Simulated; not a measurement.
# SiS2 (1T monolayer): band gap by G0W0 on PBE, part 2 of 2

Aim: the quasiparticle gap of SiS2 (1T monolayer), starting from PBE.

PBE, then G0W0 on it, plane waves, PAW. Known limits of the many-body steps: not at the basis limit; coarse mesh for a sheet.

So far. Step 2 (The PBE band structure): The gap is indirect, with the least direct gap 0.59 eV higher. Step 3 (The quasiparticle correction): The gap on the mesh goes from 1.41 eV to 2.89 eV, a correction of +1.48 eV. Between the two edge states, bare exchange in place of the xc potential would open the gap by 6.35 eV, and correlation takes back 4.87 eV.

## Step 3: The quasiparticle correction (continued)

Level of this step: G0W0 on PBE, plane waves, PAW; PAW set soft_1.

Limits: finite bands, cutoff and mesh; coarse mesh for a sheet. v1 is the top filled band, c1 the lowest empty one. Levels before and after the correction, in eV, zero at the valence-band top of each column:

```
           conduction bottom  valence top
Kohn-Sham               1.41         0.00
     G0W0               2.89         0.00
```

```
                    level  occupation  energy (eV)
Kohn-Sham  (0 0.167 0) v2           2       -0.937
Kohn-Sham  (0 0.167 0) v1           2        0.000
Kohn-Sham  (0 0.167 0) c1           0        3.668
Kohn-Sham  (0 0.167 0) c2           0        5.449
Kohn-Sham   (0 -0.5 0) v2           2       -1.008
Kohn-Sham   (0 -0.5 0) v1           2       -0.578
Kohn-Sham   (0 -0.5 0) c1           0        1.406
Kohn-Sham   (0 -0.5 0) c2           0        5.144
     G0W0  (0 0.167 0) v2           2       -1.154
     G0W0  (0 0.167 0) v1           2        0.000
     G0W0  (0 0.167 0) c1           0        5.271
     G0W0  (0 0.167 0) c2           0        6.908
     G0W0   (0 -0.5 0) v2           2       -1.170
     G0W0   (0 -0.5 0) v1           2       -0.616
     G0W0   (0 -0.5 0) c1           0        2.886
     G0W0   (0 -0.5 0) c2           0        6.661
```

The parts of the quasiparticle energy at the two band edges (eV; QP = start + Σx + Σc − Vxc):

```
 run               edge  start      Σx     Σc     Vxc     Z     QP
G0W0        valence top  -6.48  -18.34   1.61  -16.00  0.76  -7.21
G0W0  conduction bottom  -5.07   -9.09  -3.26  -13.10  0.78  -4.33
```

The mesh misses an edge: the PBE gap is 1.41 eV on it and 1.39 eV over path and its own mesh together. Taking the shift of +1.48 eV as rigid gives 2.87 eV for the zone.

## Step 4: Spin-orbit coupling

Spin-orbit coupling can split or shift the edges; a non-collinear run measures by how much.

This step: DFT, PBE with spin-orbit coupling, plane waves, PAW; PAW set soft_1.

input.yaml

```yaml
crystal:
  lattice:
    - [3.3007335423, 0.0, 0.0]
    - [-1.6503667711, 2.8585190987, 0.0]
    - [0.0, 0.0, 28.5]
  atoms:
    - { symbol: Si, position: [0.0, 0.0, 0.5] }
    - { symbol: S, position: [0.3333333333, 0.6666666667, 0.5464422457] }
    - { symbol: S, position: [0.6666666667, 0.3333333333, 0.4535577543] }
  periodic: [true, true, false]
kpoints:
  mp_grid: { grid: [9, 9, 1] }
  band_path:
    path:
      - [0, 0, 0]
      - [0.5, 0, 0]
      - [0.3333333333333, 0.3333333333333, 0]
      - [0, 0, 0]
    npoints: 10
hamiltonian:
  xc: pbe
  pseudopotentials: { kind: paw_fr, paw: { folder: soft_1 } }
scf:
  occupations: { method: fixed }
  n_extra_bands: 10
magnetization:
  noncollinear: true
  spin_orbit: true
output:
  eigenvalues: true
```

Command:

```sh
dft run input.yaml --threads 4 --pin off --max-ram 17510MiB --backend cpu --events-out ev --progress --plain --runs-dir out
```

Numbers of over 12 decimals in the logs are rounded to 6 here.

What it wrote:

```text
[...]
non-collinear run that drives no moment, with spin-orbit: no starting moment large enough to seed its density (crystal.atoms[].spin), no starting occupations that ask for one, no magnetisation constraint and no magnetic field, so the semilocal B_xc is pinned to zero
Crystal: 3 atoms, lattice volume = 268.903 Å³
Basis set: ecut = 420 eV, 5363 PW (Γ)
Bands: 26, of which v1, the nominal top of the filled ones, is band 16 counted from 1 (15 counted from 0)
Symmetry: 12 space group operations + 12 with time reversal
[...]
k-points: 12 of 81
Projection manifold: j_resolved (fully-relativistic pseudo-atomic orbitals)
[...]
SCF iter   1: F=—  HF=-2441.885438 eV  |F-HF|=—  |Δ(HF+E_count)|=         —  Δρ=1.95e-2  dr2=1.01e0  dr2_m=0.00e0 (ungated)  ethr=3.10e-3  |M|=0.00e0 ∫|m|=0.00e0 μB  |m|>n=0.0e0 m-floor=0.0e0 τ_xc=0.0e0  β_m=0.30  ⟨swp⟩=10.2  Hψ=1185  notcnv=0  defer=76
[...]
SCF iter   8: F=-2441.610488 eV  HF=-2441.610488 eV  |F-HF|=1.62e-9  |Δ(HF+E_count)|=   2.95e-8  Δρ=1.09e-6  dr2=4.47e-9  dr2_m=0.00e0 (ungated)  ethr=6.25e-10  |M|=0.00e0 ∫|m|=0.00e0 μB  |m|>n=0.0e0 m-floor=0.0e0 τ_xc=0.0e0  ⟨swp⟩=26.9  Hψ=1829  notcnv=0
SCF 1 converged in 8 iterations: F = -2441.610488 eV  dr2 = 4.47e-9
[...]
SCF converged after 8 iterations
Magnetization: |M| = 0.0000 μB,  M = (+0.0000, +0.0000, +0.0000) μB
Absolute magnetization: 0.0000 μB (∫|m|)
  site 0: m = (+0.0000, +0.0000, +0.0000) μB, |m| = 0.0000 μB  (R = 0.96 Å)
  site 1: m = (+0.0000, +0.0000, +0.0000) μB, |m| = 0.0000 μB  (R = 0.96 Å)
  site 2: m = (+0.0000, +0.0000, +0.0000) μB, |m| = 0.0000 μB  (R = 0.96 Å)
Free energy (F): -2441.610488 eV
[...]
Internal energy: -2441.610488 eV  (E = F + TS)
E sigma→0 (E₀):  -2441.610488 eV
Fermi energy:    -6.487327 eV
[...]
--- Band table (eV; the first three rows and the last of 12) ---
  k-point 0: bands = [... 12 lower, -6.8821, -6.8821, -6.8244, -6.8244, -2.6437, -2.6437, -1.9424 (-1.9424°), -1.9424 (-1.9424°), ... 6 higher]
  k-point 1: bands = [... 12 lower, -7.3151, -7.3151, -6.4873, -6.4873, -2.4006, -2.4006, -1.4203 (-1.4203°), -1.4203 (-1.4203°), ... 6 higher]
  k-point 2: bands = [... 12 lower, -7.3549, -7.3549, -6.5756, -6.5756, -3.3591, -3.3591, -0.8755 (-0.8755°), -0.8755 (-0.8755°), ... 6 higher]
  k-point 11: bands = [... 12 lower, -7.5058, -7.5058, -7.4900, -7.4900, -3.3159, -3.3159, 0.0728, 0.0728, ... 6 higher]
  ° read free of the cell's end (the report's vacuum.weakly_bound_levels)
```

It took 15 s on 4 threads of Arm Neoverse V1, shared host; peak memory 0.86 GiB; 59 s of CPU time.

Numbers from this step:

| Quantity | Value |
| --- | --- |
| filled bands | 16 |
| gap | 1.395 eV |
| valence top at | k = (0.150, 0.000, 0.000) |
| conduction bottom at | M |
| least direct gap | 1.984 eV |
| cell height | 28.5 Å |
| thickness between outer atoms | 2.647 Å |
| ionisation potential (top face) | 6.475 eV |
| electron affinity (top face) | 5.079 eV |

The gap is that of PBE.

With spin-orbit coupling the PBE gap goes from 1.394 eV to 1.395 eV, a change no larger than that of the mesh.

## Step 5: Results

| Quantity | Value |
| --- | --- |
| PBE gap | 1.39 eV, indirect |
| G0W0 gap on the mesh | 2.89 eV, from k = (0.000, 0.167, 0.000) to k = (0.000, -0.500, 0.000) |
| G0W0 gap over the zone (rigid shift) | 2.87 eV |
| with the spin-orbit change | 2.87 eV |
| GW settings | 6×6×1 mesh, 521 empty bands, screening to 90 eV, PAW set soft_1 files |
| known limits | not at the basis limit; coarse mesh for a sheet |

**Reading.** G0W0 changes the gap by +1.48 eV, from 1.41 eV to 2.89 eV on the mesh: the valence edge shifts by −0.73 eV and the conduction edge by +0.75 eV on the run's own scale; in a sheet such absolute shifts are far from their band limit. Z is 0.76 and 0.78 at the edges, as usual for well-defined quasiparticles. The GW step took 2.4 min, about 94 times the 1.6 s of the PBE step. The run is at finite bands, cutoff and mesh; with a second rung (529 bands and 90 eV gave 2.89 eV, 965 bands and 135 eV 2.97 eV), a line in one over the bands estimates the limit at 3.07 eV on this mesh. The mesh in the plane is coarse for a sheet; gap and any exciton binding can still move on denser ones.

[Paths, hosts, dates, memory and timing lines, banners, echoed tables and standing remarks are left out of the program output.]

[Logs are printed without paths, hosts, clocks, repeated set-up lines and the standing remarks that a program may print on its own settings, such as how far it seeks lower states.]

[Runs of the session that timed out or met a known fault of the program may be left out.]

[Cells called generated may have been cut or substituted from an entry of the Crystallography Open Database or the Materials Project.]

[Hosts, paths, dates, database ids (printed as entryN), source tags and the programs' standing remarks are cut or masked in the printed files.]
